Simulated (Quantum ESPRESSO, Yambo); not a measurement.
An input for Quantum ESPRESSO 7.5 (InS (GaSe-type monolayer)):

```
&control
  calculation = 'nscf'
  prefix = 'x'
  outdir = 'o'
  pseudo_dir = 'pseudo'
/
&system
  ibrav = 0
  nat = 4
  ntyp = 2
  ecutwfc = 80.0
  nbnd = 98
  force_symmorphic = .true.
/
&electrons
  conv_thr = 1e-9
  electron_maxstep = 80
  diago_full_acc = .true.
  diago_thr_init = 5e-6
/
ATOMIC_SPECIES
  In 114.82 In.upf
  S 32.06 S.upf
CELL_PARAMETERS angstrom
  3.9640925299 0.0000000002 0.0000000000
  -1.9820462652 3.4330048337 0.0000000000
  0.0000000000 0.0000000000 19.0000000000
ATOMIC_POSITIONS crystal
  In 0.3333333333 0.6666666667 0.5744438577
  In 0.3333333333 0.6666666667 0.4255561423
  S 0.6666666667 0.3333333333 0.6351394576
  S 0.6666666667 0.3333333333 0.3648605424
K_POINTS automatic
  6 6 1 0 0 0
```

```sh
OMP_NUM_THREADS=1 mpirun -n 4 pw.x -nk 4 -in pw.in > pw.out
```

How long will it take on 4 MPI ranks of Arm Neoverse V1, shared host, and how much memory?

It took 48 s; on shared hardware allow 24 s to 96 s. Peak host memory was 1.1 GiB.

[Paths, hosts, dates, memory and timing lines, banners, echoed tables and standing remarks are left out of the program output.]

[Logs are printed without paths, hosts, clocks, repeated set-up lines and the standing remarks that a program may print on its own settings, such as how far it seeks lower states.]

[Runs of the session that timed out or met a known fault of the program may be left out.]

[Hosts, paths, dates, database ids (printed as entryN), source tags and the programs' standing remarks are cut or masked in the printed files.]
